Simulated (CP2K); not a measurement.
Two runs for the C K edge of acetate. Run A: CP2K XAS_TDP, all-electron GAPW, PBEh(45%), aug-cc-pVDZ, TDA, no relativity. Run B differs in one setting.

First lines with a strength over 0.0015. A:

```
                    atom  energy (eV)  states  strength, one atom
C1 (bonded to C and 3 H)       282.28       1              0.0042
                               283.01       1              0.0107
                               283.15       1              0.0099
                               284.86       1              0.0049
                               285.13       1              0.0106
C2 (bonded to C and 2 O)       283.66       1              0.0733
                               285.71       2              0.0017
                               286.26       1              0.0039
                               287.21       1              0.0035
                               287.40       2              0.0021
```

B:

```
                    atom  energy (eV)  states  strength, one atom
C1 (bonded to C and 3 H)       288.54       1              0.0041
                               289.27       1              0.0105
                               289.41       1              0.0097
                               291.11       1              0.0048
                               291.39       1              0.0103
C2 (bonded to C and 2 O)       290.27       1              0.0716
                               292.33       2              0.0016
                               292.87       1              0.0038
                               293.82       1              0.0034
                               294.02       2              0.0021
```

Q: Which was it: scalar relativity switched on, GW2X switched on, the functional, the basis?

GW2X switched on. GW2X shifts an atom's lines together and keeps their spacings. Against PBEh(45%) in aug-cc-pVDZ, the leading lines move by +6.26 eV (C1, to 288.54) and +6.61 eV (C2, to 290.27).

Wall times in the study that this comes from, which may hold more runs than are used here (CP2K, core-level spectrum, PBEh(45%), all-electron, C2H3O2, 7 atoms, charge -1, basis aug-cc-pVDZ): 2 runs, 14 to 33 s each, on 2 threads of Arm Neoverse V1, shared host.

[Banner, clock and machine lines of the logs are left out without a mark of their own.]

[Logs are printed without paths, hosts, clocks, repeated set-up lines and the standing remarks that a program may print on its own settings, such as how far it seeks lower states.]

[Hosts, paths, dates, database ids (printed as entryN), source tags and the programs' standing remarks are cut or masked in the printed files.]
